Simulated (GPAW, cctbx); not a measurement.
# Zn3CdS4: what bonding does to one electron reflection, worked out

Zn3CdS4, P-43m (no. 215), a = 5.5618 Å, b = 5.5618 Å, c = 5.5618 Å, α = 90.00°, β = 90.00°, γ = 90.00°.

| atom | mult. | x | y | z |
| --- | --- | --- | --- | --- |
| Cd1 | 1 | 0 | 0 | 0 |
| Zn1 | 3 | 0 | 1/2 | 1/2 |
| S1 | 4 | 0.2621 | 0.2621 | 0.2621 |

The cell is our own: ordered zincblende alloy in the eight-atom cube, 1 of 4 Zn sites given to Cd.

A DFT run (GPAW, PBE, 600 eV, 4×4×4 k-points, Fermi–Dirac width 0.02 eV) gives the static X-ray structure factor of 020 as 68.066 e for the conventional cell; superposed free atoms give 68.792 e. **Problem.** Find the Fourier component V of the crystal potential and the two-beam extinction distance at 200 kV in both cases.

## 1. Geometry

The cell volume is Ω = 172.04 Å³ and d(020) = 2.7809 Å, so g = 1/d = 0.3596 Å⁻¹.

## 2. The nuclei

Electrons feel nuclei as well as electrons, so the nuclear charges are summed with the same phases.

Phase sums Σ exp(2πi h·x), turned so that the total is real and positive: Cd +1.000, Zn +3.000, S -3.954. Then F_Z = 48 × (+1.000) + 30 × (+3.000) + 16 × (-3.954) = 74.73 e. The electron term has the same sign for this reflection.

## 3. Mott–Bethe

Poisson's equation, term by term, gives V = (e/4πε₀)(F_Z − F)/(πΩg²), with e/4πε₀ = 14.3996 V Å.

The prefactor is 14.3996 × 2.7809²/(π × 172.04) = 0.20603 V per electron. Free atoms: (74.73 − 68.792) × 0.20603 = 1.224 V. Crystal: (74.73 − 68.066) × 0.20603 = 1.374 V. F changes by -1.06 % and V by +12.2 %: the same 0.73 e is measured against F_Z − F = 5.9 e in place of F = 68.8 e.

## 4. Extinction distance

In the two-beam case ξ = 1/(λU) with U = 2γm₀eV/h², that is ξ = 150.41 V Å²/(γλV).

At 200 kV, λ = 0.02508 Å and γ = 1.3914. Free atoms: ξ = 3520 Å. Crystal: ξ = 3137 Å. The thickness fringes go as sin²(πt/ξ), so the two patterns slip by a quarter of a period when t|1/ξ₁ − 1/ξ₀| = 1/4, at t ≈ 720 nm. Thermal motion, absorption and many-beam coupling, left out here, change a real pattern.

## 5. Answer

V(020) is 1.37 V against 1.22 V, and ξ is 3137 against 3520 Å. Limits: static atoms, two beams.

Measured cost of the runs behind these results (Zn3CdS4), on shared hosts:

| program | run | level | atoms | k-mesh | cutoff | hardware | wall time |
| --- | --- | --- | --- | --- | --- | --- | --- |
| GPAW | relaxation | PBE | 8 | 4×4×4 | 650 eV | 4 MPI ranks of Arm Neoverse V1 | 3.6 min |
| GPAW | SCF and density | PBE | 8 | 4×4×4 | 600 eV | 4 MPI ranks of Arm Neoverse V1 | 26 s |
| cctbx | structure factors | – | – | – | – | 1 thread of Arm Neoverse V1 | 0.38 s |

Each time is that of one step. Some steps read the files of earlier runs, which need not all be listed here.
